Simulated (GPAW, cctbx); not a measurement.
# Bonding in Li2RuS2 as X-rays see it

Question: by how much does bonding change the X-ray structure factors of Li2RuS2, how firmly does DFT give the change, and what does a routine refinement make of it?

The start was made by putting kin elements into a known structure type; the compound need not exist, or be stable, in this form. All numbers below are calculated.

## 1. Relax the structure

The density hangs on the geometry, so cell and atoms are relaxed first, with the symmetry held. The cutoff is set higher than for the density because stress converges slowly with plane waves.

Settings: GPAW 26.7.0, PBE, 670 eV, 3×3×3 k-points, Fermi–Dirac width 0.05 eV, BFGS to 0.03 eV/Å.

```text
cell
1.0
     0.000000000    0.000000000    5.612000000
     5.769000000    0.000000000    0.000000000
     0.000000000    5.769000000    0.000000000
Ru S Li
2 4 4
Direct
0.750000000 0.500000000 0.500000000
0.250000000 0.500000000 0.500000000
0.500000000 0.269200000 0.730800000
0.000000000 0.730800000 0.730800000
0.000000000 0.269200000 0.269200000
0.500000000 0.730800000 0.269200000
0.250000000 0.500000000 0.000000000
0.250000000 0.000000000 0.500000000
0.750000000 0.500000000 0.000000000
0.750000000 0.000000000 0.500000000
```

```console
$ OMP_NUM_THREADS=1 mpirun -n 4 gpaw python run.py > gpaw.log
```

```text
BFGS:    0      -50.619740        0.553838
BFGS:    1      -50.636695        0.428665
BFGS:    2      -50.660754        0.035437
BFGS:    3      -50.660893        0.016952
cell  5.6075 5.7612 5.7612  90.00 90.00 90.00
volume 186.121 A^3, largest force 0.002 eV/A, largest stress 0.15 GPa
```

After 3 steps the volume has changed by -0.4 % and the energy by -0.041 eV; the largest stress left is 0.15 GPa. It took 35 s on 4 cores of AMD EPYC 9R14 (Zen 4) (shared host), peak memory 1.2 GiB.

Relaxed structure: P4_2/mcm (no. 132), a = 5.7612 Å, b = 5.7612 Å, c = 5.6075 Å, α = 90.00°, β = 90.00°, γ = 90.00°.

```csv
atom,mult.,x,y,z
Ru1,2,1/2,1/2,3/4
S1,4,0.2733,0.7267,1/2
Li1,4,1/2,0,1/4
```

## 2. Density and charge transfer

X-rays see the whole electron density, so the PAW density is rebuilt with its core regions. Subtracting spherical free atoms from the same code cancels the cores and leaves the deformation density Δρ, the part due to bonding.

Settings: PBE, 550 eV, 4×4×4 k-points, Fermi–Dirac width 0.05 eV; primitive cell of 10 atoms.

```console
$ OMP_NUM_THREADS=1 mpirun -n 4 gpaw python run.py > gpaw.log
```

```text
|iter:   1|       0s |  -52.802090 | +0.41 |       |
|iter:   2|       1s |  -52.160733 | -1.19 | -1.05 |
|iter:   3|       2s |  -50.723130 | -0.95 | -1.11 |
...
|iter:   9|       7s |  -50.652413c| -6.27 | -3.94 |
|iter:  10|       8s |  -50.652414c| -7.21 | -4.60c|
|iter:  11|       9s |  -50.652414c| -7.73c| -5.23c|
```

```text
grid (64, 64, 64)  electrons 164.000  moved by bonding 1.998 e
deformation density beyond 0.5 A of the nuclei: max 0.377, min -0.514 e/A^3
atom        x       y       z   Voronoi charge  moment
Ru1    0.7500  0.5000  0.5000      0.155       0.00
Ru2    0.2500  0.5000  0.5000      0.155       0.00
S 3    0.5000  0.2733  0.7267     -0.185       0.00
S 4    0.0000  0.7267  0.7267     -0.185       0.00
S 5    0.0000  0.2733  0.2733     -0.185       0.00
S 6    0.5000  0.7267  0.2733     -0.185       0.00
Li7    0.2500  0.5000  0.0000      0.107       0.00
Li8    0.2500  0.0000  0.5000      0.107       0.00
Li9    0.7500  0.5000  0.0000      0.107       0.00
Li10   0.7500  0.0000  0.5000      0.107       0.00
mean inner potential of superposed free atoms 13.657 V
total magnetic moment 0.000 muB
```

Deformation density in a plane through the shortest contact of the Ru atom at the origin, in 0.01 e/Å³ (clipped at ±99); x from -1.6 to 3.9 Å, y from 2.4 down to -2.4 Å:

```text
 -2  -4   .   .  -4   8   7 -17   .   .   . -11  -4  -1  -1  -1
 -1  -4   .   .  -7   7   6 -11   .   . -41 -17  -5  -2  -1  -1
  0   0  -1   0   3   7   5  -6 -19 -20 -18  -7  -1   0  -1  -1
  1   3   7  10   9   5   4   3   0   2   7   7   4   1  -1  -1
  0   1   1  -3  -7 -10  -5   4   7   8   7   5   2   1   0  -1
 -1  -2 -11 -37   . -25 -16   1   8  -1  -7   .  -4  -1  -1  -1
 -1  -3 -11 -20   .   . -26   2  10  -2   .   .  -5  -2  -1  -1
  0  -1  -7 -23   . -30 -25   0   8   1  -6   .  -3  -2  -1  -1
  0   3   1  -7 -11 -11  -9   0   4   2  -2  -3  -2  -2  -1  -1
 -5   0   4   3  -1  -3  -2   0   1   1   0  -1  -1  -1  -1  -1
-17 -15  -4   2   1  -1  -1  -1  -1  -1  -1  -1  -1  -1  -1  -1
  . -19  -9  -2  -1  -1  -1  -1  -1  -1  -1  -1  -1  -1  -1  -1
  . -35 -13  -4  -1  -1  -1  -1  -1  -1  -1  -1  -1  -1  -1  -1
```

Atoms in or within 0.15 Å of the plane: Ru (0.0, 0.0), Ru (1.7, 2.2), S (2.3, 0.0), S (-0.6, 2.2) Å. Dots mark points within about 0.45 Å of a nucleus; large values next to them are atomic features.

S gains most (-0.18 e) and Ru loses most (+0.15 e); S is the most electronegative element, but the order of the others doesn't follow electronegativity. Such charges fall far short of formal ones, since overlapping free atoms already put density on their neighbours. Along the shortest contact from the Ru atom at the map's origin, Ru–S at 2.32 Å, Δρ is +0.09 e/Å³ at the midpoint and highest, +0.11, 1.27 Å from Ru (points within 0.5 Å of a nucleus left out): a bond charge, the mark of covalency. At the midpoints of other shortest contacts it is +0.04 (S–Li, 2.48 Å), +0.04 (Ru–Ru, 2.80 Å), -0.01 (Li–Li, 2.80 Å) and +0.02 (Ru–Li, 2.88 Å) e/Å³. Point values carry grid noise of about 0.01 e/Å³. The run needed 11 iterations, 19 s.

## 3. Structure factors

The Fourier components of Δρ, added to those of the free atoms, give the static X-ray structure factors; the Mott–Bethe relation turns them into the Fourier components V of the potential that fast electrons feel.

```text
static structure factors of the conventional cell: F in electrons, V (Mott-Bethe) in volts
   h  k  l      d  |F| table  |F| free   |F| DFT   change   |V| free  |V| DFT  change %
   1  0  0  5.7612    91.400    91.401    91.698    0.297     4.842    4.599     -5.0
   1  1  0  4.0738    71.993    71.959    71.488   -0.472     2.207    2.399      8.7
   1  1  1  3.2958    49.049    49.098    49.782    0.684     3.623    3.440     -5.0
   2  0  0  2.8806    35.047    34.859    34.493   -0.367     0.788    0.863      9.5
   0  0  2  2.8037    32.988    32.792    32.443   -0.350     0.621    0.689     10.9
   2  1  0  2.5765    64.557    64.441    64.079   -0.361     2.392    2.451      2.5
   1  0  2  2.5211    63.862    63.746    63.640   -0.106     2.337    2.353      0.7
   2  1  1  2.3412    12.272    12.295    12.446    0.151     0.804    0.784     -2.5
   1  1  2  2.3096    60.610    60.542    60.443   -0.099     1.852    1.865      0.7
   2  2  0  2.0369   108.488   108.472   107.920   -0.552     5.130    5.187      1.1
   2  0  2  2.0092   109.460   109.449   109.105   -0.344     5.153    5.187      0.7
   3  0  0  1.9204    47.119    47.046    46.757   -0.289     1.251    1.277      2.1
   2  2  1  1.9145     3.226     3.232     2.916   -0.317     0.188    0.217     15.2
   2  1  2  1.8971    68.698    68.669    68.337   -0.332     2.505    2.534      1.2
```

The largest X-ray change is +0.68 e on 111, 1.4 % of |F|. For electrons V goes as (Z − F)/g², so a change of F counts against Z − F, which is small at low angle and wherever the atoms' terms cancel: |V| of 221 moves by +15.2 % (0.19 to 0.22 V) against -9.8 % in |F|. The last three rows still change by up to 0.33 e; the table stops while the angles are still low. The tabulated Hartree–Fock atoms differ from the free DFT atoms by up to 0.20 e, so the choice of reference atom matters too.

## 4. The functional ladder

The same geometry is run with other functionals, to see whether the bonding signal is larger than the spread between approximations. Free atoms are LDA for LDA and PBE otherwise. Any other changed setting is in the row's label.

```
   run  ΔF 111 (e)  ΔF 220 (e)  ΔF 110 (e)  q(S) (e)  moved (e)  time
   PBE      +0.684      -0.552      -0.472    -0.185      1.998  19 s
   LDA      +0.616      -0.551      -0.495    -0.162      1.907  18 s
revPBE      +0.718      -0.552      -0.455    -0.197      2.058  19 s
```

At the base's settings ΔF(111) spans +0.616 to +0.718 e, a spread of 15 % of the PBE value; over the three listed reflections the spread is at most 15 %, so sign and size hold across the functionals. Times are from shared hosts.

## 5. Refining ordinary atoms against data with bonding

Routine crystallography fits spherical atoms. To see the bias, intensities are simulated from tabulated atoms plus the DFT change ΔF, so that bonding alone can misfit (8056 reflections of the full sphere, merged to the counts below, to 0.45 Å, 1 % proportional noise plus counting noise, assumed isotropic U as listed, Δρ smeared by the mean U) and refined with cctbx over different ranges.

| range | data | R1 | GooF | U Ru1 (true 0.0061) | U S1 (true 0.0087) | U Li1 (true 0.0123) | largest shift (Å) | Δρ max, min (e/Å³) |
| --- | --- | --- | --- | --- | --- | --- | --- | --- |
| all data | 617 | 0.0044 | 1.23 | 0.0061 | 0.0087 | 0.0123 | 0.0002 | 0.23, -0.36 |
| low resolution, d > 0.84 | 109 | 0.0043 | 1.86 | 0.0059 | 0.0085 | 0.0119 | 0.0008 | 0.12, -0.14 |
| high order, d < 0.75 | 471 | 0.0043 | 1.01 | 0.0061 | 0.0087 | 0.0123 | 0.0000 | 0.20, -0.19 |
| occupancies free, d > 0.7 | 177 | 0.0042 | 1.68 | 0.0060 | 0.0086 | 0.0120 | 0.0004 | 0.14, -0.20 |

With all data GooF is 1.23, diluted by the many high-angle data; the misfit shows at low resolution; the top residual peak lies 0.55 Å from Ru and 2.06 Å from S. No U is off by more than 3 s.u. at low resolution. With Ru1 held at 1 and the scale free, the other occupancies refine to S1 1.000(0.002) and Li1 0.996(0.014), within three s.u. of full.

## 6. Answer

Bonding moves 2.00 e in the primitive cell of Li2RuS2 and changes the structure factors of the conventional cell in the table above by at most 0.68 e (111, 1.4 %), and among reflections above 2 % of the strongest by up to 9.8 % (221). The shortest bond, Ru–S, has Δρ = +0.09 e/Å³ at its midpoint, a covalent bond charge. At the base's settings ΔF(111) spans +0.616 to +0.718 e, a spread of 15 % of the PBE value; over the three listed reflections the spread is at most 15 %, so sign and size hold across the functionals. With all data GooF is 1.23, diluted by the many high-angle data. Limits: static density, frozen cores, no spin–orbit coupling.

[Outputs are excerpts: Python notices, other lines and further rows are left out; steps that failed or that the build refused (PBEsol, TPSS) are not shown.]

[Logs are printed without paths, hosts, clocks, repeated set-up lines and the standing remarks that a program may print on its own settings, such as how far it seeks lower states.]
